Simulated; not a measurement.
# What other settings do to the phonons of SrHfO3 (model cell, started as cubic perovskite with Hf in the octahedra), part 2 of 2

Aim: a phonon run on SrHfO3 (model cell, started as cubic perovskite with Hf in the octahedra) at the usual settings, then tests of other inputs against it.

DFT PBEsol, scalar-relativistic, plane waves, PAW; PAW set soft_1.

So far. Step 2 (Linear response at the zone centre): Before it was imposed, the acoustic sum rule was missed by 8.5e-5 eV/Å² and the charge sum rule by 5.0e-5 e. Small misses are needed for a sound result but don't prove that mesh and cutoff are converged. The lowest optical mode is imaginary, 58.8i cm⁻¹, so the energy falls along it.

The structure was built from a prototype and need not be the compound's stable phase.

## 3. Response at finite wavevector

Stability and thermal properties need the whole zone. Linear response on a 4×4×4 q mesh gives force constants as far as a supercell of that size would, and the tensors from the zone-centre run are typed in so that the long-range dipole term is interpolated apart.

The input, input.yaml:

```yaml
crystal:
  lattice:
    - [4.1062890954, 0.0, 0.0]
    - [0.0, 4.1062890954, 0.0]
    - [0.0, 0.0, 4.1062890954]
  atoms:
    - { symbol: Sr, position: [0.0, 0.0, 0.0] }
    - { symbol: Hf, position: [0.5, 0.5, 0.5] }
    - { symbol: O, position: [0.5, 0.5, 0.0] }
    - { symbol: O, position: [0.5, 0.0, 0.5] }
    - { symbol: O, position: [0.0, 0.5, 0.5] }
kpoints:
  mp_grid: { grid: [8, 8, 8] }
hamiltonian:
  xc: pbesol
  pseudopotentials: { kind: paw, paw: { folder: soft_1 }, xc_functional: pbe }
scf:
  occupations: { method: fixed }
output:
  eigenvalues: true
phonons:
  method: dfpt
  qmesh: [4, 4, 4]
  temperatures: { t_max: 1000, t_step: 50 }
  qpath:
    path:
      - [[0.0, 0.0, 0.0], [0.0, 0.5, 0.0], [0.5, 0.5, 0.0], [0.0, 0.0, 0.0], [0.5, 0.5, 0.5], [0.0, 0.5, 0.0]]
      - [[0.5, 0.5, 0.5], [0.5, 0.5, 0.0]]
    npoints: 10
  non_analytic_term:
    high_frequency_dielectric_tensor: [[4.4716, 0.0, 0.0], [0.0, 4.4716, 0.0], [0.0, 0.0, 4.4716]]
    born_effective_charges:
      - { species: Sr, tensor: [[2.5895, 0.0, 0.0], [0.0, 2.5895, 0.0], [0.0, 0.0, 2.5895]] }
      - { species: Hf, tensor: [[5.7673, 0.0, 0.0], [0.0, 5.7673, 0.0], [0.0, 0.0, 5.7673]] }
      - { species: O, tensor: [[-1.8567, 0.0, 0.0], [0.0, -1.8567, 0.0], [0.0, 0.0, -4.6434]] }
      - { species: O, tensor: [[-1.8567, 0.0, 0.0], [0.0, -4.6434, 0.0], [0.0, 0.0, -1.8567]] }
      - { species: O, tensor: [[-4.6434, 0.0, 0.0], [0.0, -1.8567, 0.0], [0.0, 0.0, -1.8567]] }
    source: "zone-centre run at this cell"
```

Command:

```bash
$ dft run input.yaml --threads 4 --pin off --max-ram 16384MiB --backend cpu --events-out ev --progress --plain --runs-dir out
```

Numbers of over 12 decimals in the logs are rounded to 6 here.

Log:

```text
[...]
Crystal: 5 atoms, lattice volume = 69.239 Å³
Basis set: ecut = 420 eV, 1357 PW (Γ), exchange–correlation on 60×60×60 points (8 copies of the dense FFT grid, shifted against one another)
Bands: 33, of which v1, the nominal top of the filled ones, is band 27 counted from 1 (26 counted from 0)
Symmetry: 48 space group operations
k-points: 35 of 512
[...]
SCF iter   1: F=—  HF=-20784.020240 eV  |F-HF|=—  |Δ(HF+E_count)|=         —  Δρ=9.19e-2  dr2=4.77e0  ethr=3.10e-3  ⟨swp⟩=5.1  Hψ=4333  notcnv=0  defer=110
[...]
SCF iter  12: F=-20782.780490 eV  HF=-20782.780490 eV  |F-HF|=3.64e-12  |Δ(HF+E_count)|=  1.46e-11  Δρ=1.06e-7  dr2=4.90e-12  ethr=1.00e-12  ⟨swp⟩=15.6  Hψ=8012  notcnv=0
SCF 1 converged in 12 iterations: F = -20782.780490 eV  dr2 = 4.90e-12
[...]
NSCF: frozen V_eff on 35 k-points
[...]
DFPT response loops at q = (0, 0, 0) (fractional): preconditioner auto → none (the input reference at scf.mixing.eps_inf says where Resta's filter doesn't serve); β = 0.50; Broyden in place of MSR1
[...]
SCF converged after 12 iterations
Free energy (F): -20782.780490 eV
[...]
Internal energy: -20782.780490 eV  (E = F + TS)
E sigma→0 (E₀):  -20782.780490 eV
Fermi energy:    10.344958 eV
[...]
--- Band table (eV; the first three rows and the last of 35) ---
  k-point 0: bands = [... 23 lower, 9.3641, 10.1688, 10.1688, 10.1688, 14.0688, 14.0688, 14.0688, 14.9097, ... 2 higher]
  k-point 1: bands = [... 23 lower, 9.2506, 9.6536, 10.1139, 10.1139, 14.1370, 14.4582, 14.4582, 15.2568, ... 2 higher]
  k-point 2: bands = [... 23 lower, 8.8338, 9.0007, 10.0325, 10.0325, 14.3197, 15.3857, 15.3857, 15.9444, ... 2 higher]
  k-point 34: bands = [... 23 lower, 6.8127, 10.3450, 10.3450, 10.3450, 16.5495, 16.5495, 16.5495, 18.6045, ... 2 higher]
--- Phonons (Γ-DFPT): 4 representative perturbations + reference (Σ response iterations 12) ---
  ASR residual: 8.733e-5 → 0.000e0 eV/Å²; symmetrization residual: 2.212e-6 eV/Å²
  ASR residual per site (eV/Å²): 4.91e-5 2.75e-5 8.73e-5 8.73e-5 8.73e-5
[...]
--- Phonons (arbitrary-q DFPT): 10 irreducible q on the 4×4×4 mesh ---
  q = [0.0000, 0.0000, 0.0000] (star 1, of the zone-centre solve; hermiticity 2.43e-7, symmetrization 4.92e-12): -58.75 -58.75 -58.75 -0.00 -0.00 0.00 120.16 120.16 120.16 179.47 179.47 179.47 587.67 587.67 587.67
  q = [0.0000, 0.0000, 0.2500] (star 6, 9 solved perturbations in 1560 linear systems a pass and spin channel, the states on 200 of 512 k-point pairs; hermiticity 2.02e-7, symmetrization 2.00e-12): -14.23 -14.23 51.58 51.58 114.11 144.63 149.16 153.07 153.07 201.88 201.88 360.90 583.82 583.82 777.64
[...]
q = [0.0000, 0.2500, -0.5000] (star 12, 15 solved perturbations on 200 of 512 k-point pairs; hermiticity 9.44e-8, symmetrization 6.16e-14): -85.77 43.05 55.92 61.66 96.89 134.41 171.40 200.84 241.11 259.02 286.45 379.30 575.86 631.05 818.36
[...]
sum rule: each row above includes the acoustic sum rule's correction from the zone centre's row sums; it moved no ω² by more than (1.22 cm⁻¹)²
  mesh force constants: q→R imaginary residual 1.28e-18; ASR residual 8.733e-5 → 0.000e0 eV/Å²; symmetrization residual 1.776e-14 eV/Å²
  interpolated dispersion: 63 rows × 15 modes
  density of states and harmonic sums: on the 16×16×16 q-mesh, interpolated from the force constants of a 4×4×4 supercell (with the dipole–dipole term of supplied tensors)
  largest difference from the sums on the solved wave vectors: F 1.00e-1 eV, S 1.35e-4 and C_V 3.45e-5 eV/K
  zero-point energy: 0.239802 eV/cell   skipped modes (ω ≤ 0): 292, of them read as no rigid motion or as one in doubt: 289 (1.660e0 modes/cell left out, lowest -175.82 cm⁻¹)   left out of the sums: 1.11e-1 of the cell's modes: C_V's classical limit lies that fraction below 3 k_B per atom; for a crystal, a wire or a layer, F and S can be off by more, and a phonons.interpolated_qmesh denser along its periods is the remedy for the sampling
```

It took 18 min on 4 threads of Arm Neoverse V1, shared host; peak memory 2.9 GiB; 71 min of CPU time.

This step gave:

| Quantity | Value |
| --- | --- |
| sum-rule residual before enforcement | 8.73e-5 eV/Å² |
| lowest frequency on the path | -175.8 cm⁻¹ |
| highest frequency on the path or at a solved wavevector | 866.0 cm⁻¹ |
| lowest mode on the q mesh (acoustic modes at Γ apart) | -175.8 cm⁻¹ |

Frequencies (cm⁻¹) solved at each irreducible wavevector; negative means imaginary. Frequencies by wavevector, by row:

```csv
q in reciprocal lattice units,star,mode 1,mode 2,mode 3,mode 4,mode 13,mode 14,mode 15
0 0 0,1,-58.8,-58.8,-58.8,0,587.7,587.7,587.7
0 0 0.25,6,-14.2,-14.2,51.6,51.6,583.8,583.8,777.6
0 0 -0.5,3,46.2,46.2,64.8,64.8,579.6,579.6,798.2
0 0.25 0.25,12,-61,38.9,39.1,84.8,580,624.3,798.7
0 0.25 -0.5,12,-85.8,43,55.9,61.7,575.9,631,818.4
0 -0.5 -0.5,3,-163.6,-19.4,-19.4,64,571.8,649.8,838.4
0.25 0.25 0.25,8,-70.5,-39.1,-39.1,66.4,620.2,620.2,817.4
0.25 0.25 -0.5,12,-108.3,-67.7,-17.5,58,616,632.6,835.2
0.25 -0.5 -0.5,6,-169.7,-93.2,-93.2,67.4,618.5,645.1,852
-0.5 -0.5 -0.5,1,-175.8,-175.8,-175.8,68.3,640.4,640.4,866
```

Symmetry leaves 10 wavevectors to solve. The lowest mode among them, the acoustic zeros apart, lies at q = (-0.5, -0.5, -0.5) and is imaginary, 175.8i cm⁻¹, so the energy falls along it.

## 4. Test: a supercell key

The change under test: a supercell key. Against the base run the input also has no typed dielectric and Born tensors, no q mesh and a cap on SCF iterations.

This step: DFT PBEsol, scalar-relativistic, plane waves, PAW.

input.yaml, the sections that differ from step 3:

```yaml
scf:
  occupations: { method: fixed }
  max_iter: 50
phonons:
  method: dfpt
  supercell: [2, 2, 2]
# crystal, kpoints, hamiltonian, output: as in step 3
```

Log:

```text
Error: invalid value for `phonons.supercell`: set with method: dfpt — a finite-displacement knob: the key is read under method: fd alone, which displaces atoms in that supercell; dfpt displaces nothing. How far the force constants reach is set under fd by supercell's repeats or qmesh's divisions, and under dfpt by the divisions of qmesh, the mesh of wave vectors that it solves, the costly one; without qmesh dfpt forms no density of states and no thermodynamic sums. Remove supercell
```

Wall time 0.02 s (4 threads); peak memory 0.031 GiB.

The input was rejected at the start.

The program's message: “Error: invalid value for `phonons.supercell`: set with method: dfpt — a finite-displacement knob: the key is read under method: fd alone, which displaces atoms in that supercell; dfpt displaces nothin …”

The fault put into the input: a supercell asked of linear response.

## 5. Summary of results

| Quantity | Value |
| --- | --- |
| highest optical mode at the zone centre (no LO-TO term), base | 588 cm⁻¹ |
| lowest optical zone-centre mode, base | -58.8 cm⁻¹ |

**Reading.** With a supercell key the run was refused at the start: a supercell asked of linear response. The base run itself has imaginary modes: it ran to its end, but the structure is not a minimum. Spin-orbit coupling is left out, which can matter for the heavy elements here. The PAW files were made for PBE and serve the other functionals too. The starting cell was built on a prototype and not taken from a measurement, so the phase need not exist. These are harmonic frequencies at zero temperature: anharmonic shifts, linewidths and thermal expansion are left out.

[Logs are printed without paths, hosts, clocks, repeated set-up lines and the standing remarks that a program may print on its own settings, such as how far it seeks lower states.]

[Hosts, paths, dates, database ids (printed as entryN), source tags and the programs' standing remarks are cut or masked in the printed files.]
